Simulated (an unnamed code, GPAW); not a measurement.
# Work function of bismuthene bilayer, AA at several levels, part 2 of 3

How far do functional and basis move the work function of bismuthene bilayer, AA?

GPAW 26.7.0 and the unnamed code; unnamed-code plane waves; layer without images along its normal, relaxation of atoms and in-plane cell, with D3(BJ) dispersion (the session's first sound run).

So far, upper work function (eV): step 3 (plane waves, PBE) 3.91.

## 4. Self-consistent run: xc = "vdW-DF2"

Level of this step: GPAW, PAW setups; slab in vacuum (GPAW).

The same geometry under vdW-DF2, to see how far the functional moves the levels against the vacuum (the van der Waals functionals take revPBE setups).

run.py

```python
import json
import numpy as np
from ase import Atoms
from gpaw import GPAW, PW

slab = Atoms(
    ['Bi', 'Bi', 'Bi', 'Bi'],
    positions=[
        [2.15155, 1.24220, 9.00000],
        [-0.00000, 2.48440, 10.74550],
        [2.15155, 1.24220, 13.67465],
        [-0.00000, 2.48440, 15.42015]],
    cell=[[4.30311, 0.0, -0.0], [-2.15155, 3.7266, 0.0], [-0.0, -0.0, 24.4202]],
    pbc=[True, True, False])

slab.calc = GPAW(mode=PW(400), xc='vdW-DF2', kpts={'size': (9, 9, 1), 'gamma': True},
                 occupations={'name': 'fermi-dirac', 'width': 0.05}, nbands='160%',
                 convergence={'density': 1e-05}, maxiter=200,
                 poissonsolver={'dipolelayer': 'xy'},
                 symmetry={'tolerance': 1e-3}, txt='slab.txt')
result = {}
energy = slab.get_potential_energy()
fermi = slab.calc.get_fermi_level()
v = slab.calc.get_electrostatic_potential().mean((0, 1)) - fermi
n = slab.calc.get_pseudo_density().mean((0, 1))
L = slab.cell[2, 2]
z = np.arange(len(v)) * L / len(v)
low, high = slab.positions[:, 2].min(), slab.positions[:, 2].max()
below, above = np.interp([low - 6.8, high + 6.8], z, v)
slopes = [np.interp(x, z, np.gradient(v, z)) for x in (low - 6.8, high + 6.8)]
eps = np.array([[slab.calc.get_eigenvalues(k, s) for k in range(len(slab.calc.get_ibz_k_points()))]
                for s in range(slab.calc.get_number_of_spins())]) - fermi
top, bottom = eps[eps < 0].max(), eps[eps > 0].min()
dipole = slab.get_dipole_moment()[2]
print(f'energy {energy:.4f} eV, Fermi level {fermi:.4f} eV, dipole {dipole:.5f} e A')
print(f'potential 6.8 A off the faces, from the Fermi level: lower {below:.4f} eV, upper {above:.4f} eV')
print(f'slope of the potential there: lower {slopes[0]:.5f}, upper {slopes[1]:.5f} eV/A')
print(f'nearest levels on the mesh: {top:.4f} and {bottom:.4f} eV')
print('magnetic moment', round(slab.get_magnetic_moment(), 3))
result.update(energy=energy, fermi=fermi, dipole=dipole, below=below, above=above, slopes=slopes, edges=[top, bottom],
              z=z.tolist(), v=v.tolist(), n=n.tolist(), positions=slab.positions.tolist(),
              forces=slab.get_forces(apply_constraint=False).tolist(), moments=slab.get_magnetic_moments().tolist())
json.dump(result, open('result.json', 'w'))
```

Command:

```sh
$ OMP_NUM_THREADS=1 OPENBLAS_NUM_THREADS=1 python run.py
```

Numbers of over 12 decimals in the logs are rounded to 6 here.

Log:

```text
energy -698.5766 eV, Fermi level -0.4538 eV, dipole -0.00043 e A
potential 6.8 A off the faces, from the Fermi level: lower 4.2978 eV, upper 4.3065 eV
slope of the potential there: lower -0.00010, upper 0.00010 eV/A
nearest levels on the mesh: -0.1531 and 0.1270 eV
magnetic moment 0.0
```

Numbers from this step:

| Property | Result |
| --- | --- |
| dipole along the normal | -4.25e-4 e·Å |
| levels nearest the Fermi level on the mesh | -0.1531, 0.1270 eV from the Fermi level |
| upper work function | 4.307 eV |
| lower work function | 4.298 eV |

Table of electrostatic potential energy of an electron (without an applied field's), less the Fermi level, planar mean by z:

| z (Å) | electrostatic potential energy of an electron (without an applied field's), less the Fermi level, planar mean (eV) |
| --- | --- |
| 0.0 | 4.30 |
| 0.5 | 4.30 |
| 1.0 | 4.30 |
| 1.5 | 4.30 |
| 2.0 | 4.30 |
| 2.5 | 4.30 |
| 3.0 | 4.30 |
| 3.5 | 4.30 |
| 4.0 | 4.30 |
| 4.5 | 4.30 |
| 5.0 | 4.29 |
| 5.5 | 4.29 |
| 6.0 | 4.27 |
| 6.5 | 4.19 |
| 7.0 | 3.97 |
| 7.5 | 3.26 |
| 8.0 | 0.918 |
| 8.5 | -6.07 |
| 9.0 | -13.5 |
| 9.5 | -7.49 |
| 10.0 | -4.74 |
| 10.5 | -11.7 |
| 11.0 | -11.1 |
| 11.5 | -1.94 |
| 12.0 | 1.71 |
| 12.5 | 1.44 |
| 13.0 | -3.12 |
| 13.5 | -12.3 |
| 14.0 | -10.4 |
| 14.5 | -4.42 |
| 15.0 | -8.78 |
| 15.5 | -13.2 |
| 16.0 | -4.52 |
| 16.5 | 1.52 |
| 17.0 | 3.44 |
| 17.5 | 4.04 |
| 18.0 | 4.22 |
| 18.5 | 4.28 |
| 19.0 | 4.30 |
| 19.5 | 4.30 |
| 20.0 | 4.31 |
| 20.5 | 4.31 |
| 21.0 | 4.31 |
| 21.5 | 4.31 |
| 22.0 | 4.31 |
| 22.5 | 4.31 |
| 23.0 | 4.31 |
| 23.5 | 4.31 |
| 24.0 | 4.31 |

The pseudo valence density, planar mean oscillates, so the rows of the table below give means over windows of 1.83 Å about each position, cut where the curve ends. Its maxima inside the range that stand out by 2 % of the span (Å: e/Å³): 9.0: 0.914, 10.8: 0.917, 13.6: 0.917, 15.5: 0.914. Its minima: 10.0: 0.287, 12.2: 0.0688, 14.4: 0.287.

Table of pseudo valence density, planar mean by z; means over each step:

z (Å), pseudo valence density, planar mean (e/Å³) and a bar:
```
     4.58      0.000 
     6.41      0.005 
     8.23      0.325 ##################
    10.07      0.539 ##############################
    11.89      0.185 ##########
    13.73      0.494 ###########################
    15.55      0.475 ##########################
    17.38      0.022 #
    19.21      0.000 
    21.05      0.000
```

Force by atom:

| atom | x (eV/Å) | y (eV/Å) | z (eV/Å) | size |
| --- | --- | --- | --- | --- |
| Bi1 | 0.000 | 0.000 | -0.780 | 0.780 |
| Bi2 | 0.000 | 0.000 | 0.353 | 0.353 |
| Bi3 | 0.000 | 0.000 | -0.353 | 0.353 |
| Bi4 | 0.000 | 0.000 | 0.780 | 0.780 |

The upper face's work function is 4.307 eV, against 3.907 eV in the first plane-wave PBE run at this geometry.

## 5. Self-consistent run: xc = "LDA"

The same geometry under LDA, to see how far the functional moves the levels against the vacuum.

run.py, as its differences from that of step 4:

```diff
@@ -15,3 +15,3 @@
 
-slab.calc = GPAW(mode=PW(400), xc='vdW-DF2', kpts={'size': (9, 9, 1), 'gamma': True},
+slab.calc = GPAW(mode=PW(400), xc='LDA', kpts={'size': (9, 9, 1), 'gamma': True},
                  occupations={'name': 'fermi-dirac', 'width': 0.05}, nbands='160%',
```

Log:

```text
energy -20.6280 eV, Fermi level -0.5729 eV, dipole -0.00044 e A
potential 6.8 A off the faces, from the Fermi level: lower 4.2009 eV, upper 4.2097 eV
slope of the potential there: lower -0.00008, upper 0.00008 eV/A
nearest levels on the mesh: -0.1406 and 0.0929 eV
magnetic moment 0.0
```

This step gave:

```
dipole along the normal                    : -4.36e-4 e·Å
levels nearest the Fermi level on the mesh : -0.1406, 0.09294 eV from the Fermi level
upper work function                        : 4.210 eV
lower work function                        : 4.201 eV
```

The electrostatic potential energy of an electron (without an applied field's), less the Fermi level, planar mean oscillates, so the rows of the table below give means over windows of 1 Å about each position, cut where the curve ends. Its maxima inside the range that stand out by 2 % of the span (Å: eV): 9.9: -3.75, 12.2: 2.44, 14.6: -3.75. Its minima: 9.1: -13.1, 10.8: -13.1, 13.6: -13.1, 15.4: -13.1.

The electrostatic potential energy of an electron (without an applied field's), less the Fermi level, planar mean by z; means over each step:

| z (Å) | electrostatic potential energy of an electron (without an applied field's), less the Fermi level, planar mean (eV) |
| --- | --- |
| 0 | 4.20 |
| 1 | 4.20 |
| 2 | 4.20 |
| 3 | 4.20 |
| 4 | 4.20 |
| 5 | 4.20 |
| 6 | 4.17 |
| 7 | 3.88 |
| 8 | 0.343 |
| 9 | -10.4 |
| 10 | -5.96 |
| 11 | -9.04 |
| 12 | 1.53 |
| 13 | -3.58 |
| 14 | -9.18 |
| 15 | -8.39 |
| 16 | -4.81 |
| 17 | 3.29 |
| 18 | 4.14 |
| 19 | 4.20 |
| 20 | 4.21 |
| 21 | 4.21 |
| 22 | 4.21 |
| 23 | 4.21 |
| 24 | 4.21 |

The upper face's work function is 4.210 eV, against 3.907 eV in the first plane-wave PBE run at this geometry.

## 6. Self-consistent run: xc = "RPBE"

The same geometry under RPBE, to see how far the functional moves the levels against the vacuum.

run.py, as its differences from that of step 5:

```diff
@@ -15,3 +15,3 @@
 
-slab.calc = GPAW(mode=PW(400), xc='LDA', kpts={'size': (9, 9, 1), 'gamma': True},
+slab.calc = GPAW(mode=PW(400), xc='RPBE', kpts={'size': (9, 9, 1), 'gamma': True},
                  occupations={'name': 'fermi-dirac', 'width': 0.05}, nbands='160%',
```

Log:

```text
energy -16.8430 eV, Fermi level -0.1127 eV, dipole -0.00043 e A
potential 6.8 A off the faces, from the Fermi level: lower 3.7657 eV, upper 3.7745 eV
slope of the potential there: lower -0.00008, upper 0.00008 eV/A
nearest levels on the mesh: -0.1856 and 0.1373 eV
magnetic moment 0.0
```

Numbers from this step:

| Item | Value |
| --- | --- |
| dipole along the normal | -4.30e-4 e·Å |
| levels nearest the Fermi level on the mesh | -0.1856, 0.1373 eV from the Fermi level |
| upper work function | 3.775 eV |
| lower work function | 3.766 eV |

The upper face's work function is 3.775 eV, against 3.907 eV in the first plane-wave PBE run at this geometry.

## 7. Real-space grid: mode = "fd"

A real-space grid is a second complete basis, so it checks the plane-wave result.

run.py, as its differences from that of step 6:

```diff
@@ -3,3 +3,3 @@
 from ase import Atoms
-from gpaw import GPAW, PW
+from gpaw import GPAW
 
@@ -15,3 +15,3 @@
 
-slab.calc = GPAW(mode=PW(400), xc='RPBE', kpts={'size': (9, 9, 1), 'gamma': True},
+slab.calc = GPAW(mode='fd', h=0.18, xc='PBE', kpts={'size': (9, 9, 1), 'gamma': True},
                  occupations={'name': 'fermi-dirac', 'width': 0.05}, nbands='160%',
```

Log:

```text
energy -18.4208 eV, Fermi level -3.9024 eV, dipole -0.00045 e A
potential 6.8 A off the faces, from the Fermi level: lower 3.8980 eV, upper 3.9068 eV
slope of the potential there: lower -0.00001, upper 0.00001 eV/A
nearest levels on the mesh: -0.1658 and 0.1250 eV
magnetic moment 0.0
```

This step gave:

- dipole along the normal: -4.54e-4 e·Å
- levels nearest the Fermi level on the mesh: -0.1658, 0.1250 eV from the Fermi level
- upper work function: 3.907 eV
- lower work function: 3.898 eV

The upper face's work function is 3.907 eV, against 3.907 eV in the first plane-wave PBE run at this geometry.

## 8. Atomic orbitals: mode = "lcao"

Atom-centred orbitals end a few angstrom from the surface, which tests how much the density's tail matters.

run.py, as its differences from that of step 7:

```diff
@@ -15,4 +15,4 @@
 
-slab.calc = GPAW(mode='fd', h=0.18, xc='PBE', kpts={'size': (9, 9, 1), 'gamma': True},
-                 occupations={'name': 'fermi-dirac', 'width': 0.05}, nbands='160%',
+slab.calc = GPAW(mode='lcao', basis='dzp', h=0.18, xc='PBE', kpts={'size': (9, 9, 1), 'gamma': True},
+                 occupations={'name': 'fermi-dirac', 'width': 0.05}, nbands='120%',
                  convergence={'density': 1e-05}, maxiter=200,
```

Log:

```text
energy -14.3842 eV, Fermi level -3.6057 eV, dipole -0.00046 e A
potential 6.8 A off the faces, from the Fermi level: lower 3.6012 eV, upper 3.6101 eV
slope of the potential there: lower 0.00000, upper 0.00000 eV/A
nearest levels on the mesh: -0.1953 and 0.1610 eV
magnetic moment 0.0
```

Numbers from this step:

```yaml
dipole_along_the_normal: -4.62e-4 e·Å
levels_nearest_the_fermi_level_on_the_mesh: -0.1953, 0.1610 eV from the Fermi level
upper_work_function: 3.610 eV
lower_work_function: 3.601 eV
```

The upper face's work function is 3.610 eV, against 3.907 eV in the first plane-wave PBE run at this geometry.

## 9. The ladder

The runs compared:

| no. | run | upper work function (eV) | lower work function (eV) |
| --- | --- | --- | --- |
| 1 | pw | 3.907 | 3.898 |
| 2 | vdW DF2 | 4.307 | 4.298 |
| 3 | LDA | 4.210 | 4.201 |
| 4 | RPBE | 3.775 | 3.766 |
| 5 | fd | 3.907 | 3.898 |
| 6 | lcao | 3.610 | 3.601 |

## 10. A second plane-wave code

A second program with its own datasets checks the number independently.

This step: unnamed-code plane waves; slab in vacuum with a dipole correction (unnamed code).

input.yaml

```yaml
crystal:
  lattice:
    - [4.30310861, 0.0, 0.0]
    - [-2.151554305, 3.7266013715, 0.0]
    - [0.0, 0.0, 36.7600000029]
  atoms:
    - { symbol: Bi, position: [0.6666666667, 0.3333333333, 0.2456453851] }
    - { symbol: Bi, position: [0.3333333333, 0.6666666667, 0.2931291945] }
    - { symbol: Bi, position: [0.6666666667, 0.3333333333, 0.3728120459] }
    - { symbol: Bi, position: [0.3333333333, 0.6666666667, 0.4202958554] }
kpoints:
  mp_grid: { grid: [9, 9, 1] }
hamiltonian:
  xc: pbe
scf:
  occupations: { method: fermi_dirac, width: 0.05 }
efield:
  axis: 3
  dipole_correction: true
  ramp_width: 0.05
output:
  forces: true
  write_potential: true
  write_density: true
  volumetric_format: npy
```

Command:

```sh
$ dft run input.yaml --threads 4 --pin off --max-ram 8192MiB --backend cpu --events-out ev --progress --plain --runs-dir out
```

Log:

```text
[...]
Crystal: 4 atoms, lattice volume = 589.482 Å³
Basis set: ecut = 420 eV, 11481 PW (Γ), exchange–correlation on 60×60×500 points (8 copies of the dense FFT grid, shifted against one another)
Bands: 36, of which v1, the nominal top of the filled ones, is band 30 counted from 1 (29 counted from 0)
Symmetry: 6 space group operations
k-points: 12 of 81 (time reversal used)
[...]
SCF iter   1: F=—  HF=-49585.818785 eV  |F-HF|=—  |Δ(HF+E_count)|=         —  Δρ=6.97e-4  dr2=1.02e-2  ethr=1.77e-3  p=-0.000 e·Å  D=-4.49e-7 V/Å  ΔV_dip=0.00 eV  dr2_dipole=1.27e-7  V_vac-E_F(+/−)=4.00/4.00 eV  ⟨swp⟩=9.6  Hψ=2095  notcnv=0
efield: sawtooth ramp at fractional position 0.8080 (placed from the atoms, in the widest stretch of the axis that holds none; the zero of the levels goes with the place), width 0.0500; the density the first Hamiltonian is built on has a dipole p = -0.000 e·Å; the dipole correction subtracts the counter field D = -4.49e-7 V/Å, which shifts the + side's vacuum level by +0.00 eV against the − side's; the planar-averaged density in the ramp window peaks in size at 9.6e-7 e/Å³
[...]
SCF iter   2: F=—  HF=-49585.831620 eV  |F-HF|=—  |Δ(HF+E_count)|=   1.28e-2  Δρ=1.06e-3  dr2=8.99e-2  ethr=1.69e-5  p=0.000 e·Å  D=3.15e-5 V/Å  ΔV_dip=-0.00 eV  dr2_dipole=5.06e-7  V_vac-E_F(+/−)=3.78/3.78 eV  ⟨swp⟩=3.0  Hψ=1036  notcnv=0  defer=9
[...]
SCF iter   7: F=-49585.821876 eV  HF=-49585.821876 eV  |F-HF|=2.61e-8  |Δ(HF+E_count)|=   1.58e-7  Δρ=1.65e-6  dr2=6.00e-8  ethr=1.67e-10  p=0.000 e·Å  D=3.82e-6 V/Å  ΔV_dip=-0.00 eV  dr2_dipole=9.96e-9  V_vac-E_F(+/−)=3.88/3.88 eV  ⟨swp⟩=15.6  Hψ=3798  notcnv=0
SCF 1 converged in 7 iterations: F = -49585.821876 eV  dr2 = 6.00e-8
[...]
SCF converged after 7 iterations
Free energy (F): -49585.821876 eV
[...]
Internal energy: -49585.819515 eV  (E = F + TS)
E sigma→0 (E₀):  -49585.820695 eV
Entropy (-TS):   -0.002361 eV (-0.590 meV/atom)
Fermi energy:    -0.590741 eV
Dipole field:    D = -0.000074 V/Å  (p = -0.000242 e·Å, saw-weighted, corrected)
Work function:   Φ+ = 3.8824 eV   Φ− = 3.8796 eV
Levels:          The Fermi level and band energies are counted from a zero that moves with the ramp; work functions are not
[...]
--- Forces (eV/Å), atoms counted from 1 ---
  atom   1  Bi    -0.00000000    -0.00000000    -0.08389153
  atom   2  Bi    -0.00000000     0.00000000    -0.07597491
  atom   3  Bi     0.00000000    -0.00000000     0.07599041
  atom   4  Bi     0.00000000     0.00000000     0.08390343
  max |Σ_I F_I| component: 2.74e-5 eV/Å
--- Band table (eV; the first three rows and the last of 12) ---
  k-point 0: bands = [... 26 lower, -1.0453, -1.0453, -0.7317, -0.7317, -0.4826, 1.3032, 1.5483, 1.5483, ... 2 higher]
  k-point 1: bands = [... 26 lower, -1.7678, -1.3206, -0.9788, -0.7946, 0.4120, 0.9169, 1.2837, 1.6742, ... 2 higher]
  k-point 2: bands = [... 26 lower, -1.9100, -1.8431, -1.4618, -1.4316, -0.1501, 0.9338, 1.5177, 1.7963, ... 2 higher]
  k-point 11: bands = [... 26 lower, -3.6122, -3.6122, -2.3997, -2.3997, -0.2993, 1.1006, 1.5153, 1.5153, ... 2 higher]
```

The job ended after 6.5 s (4 threads; peak memory 0.92 GiB).

This step gave:

| Item | Value |
| --- | --- |
| free energy | -49585.8219 eV |
| symmetry operations | 6 |
| upper work function | 3.882 eV |
| lower work function | 3.880 eV |
| dipole along the normal | -2.42e-4 e·Å |
| dipole field | -7.44e-5 V/Å |
| vacuum level above | 3.292 eV |
| vacuum level below | 3.289 eV |

(Continued in part 3 of 3.)

[Logs are printed without paths, hosts, clocks, repeated set-up lines and the standing remarks that a program may print on its own settings, such as how far it seeks lower states.]

[Hosts, paths, dates, database ids (printed as entryN), source tags and the programs' standing remarks are cut or masked in the printed files.]
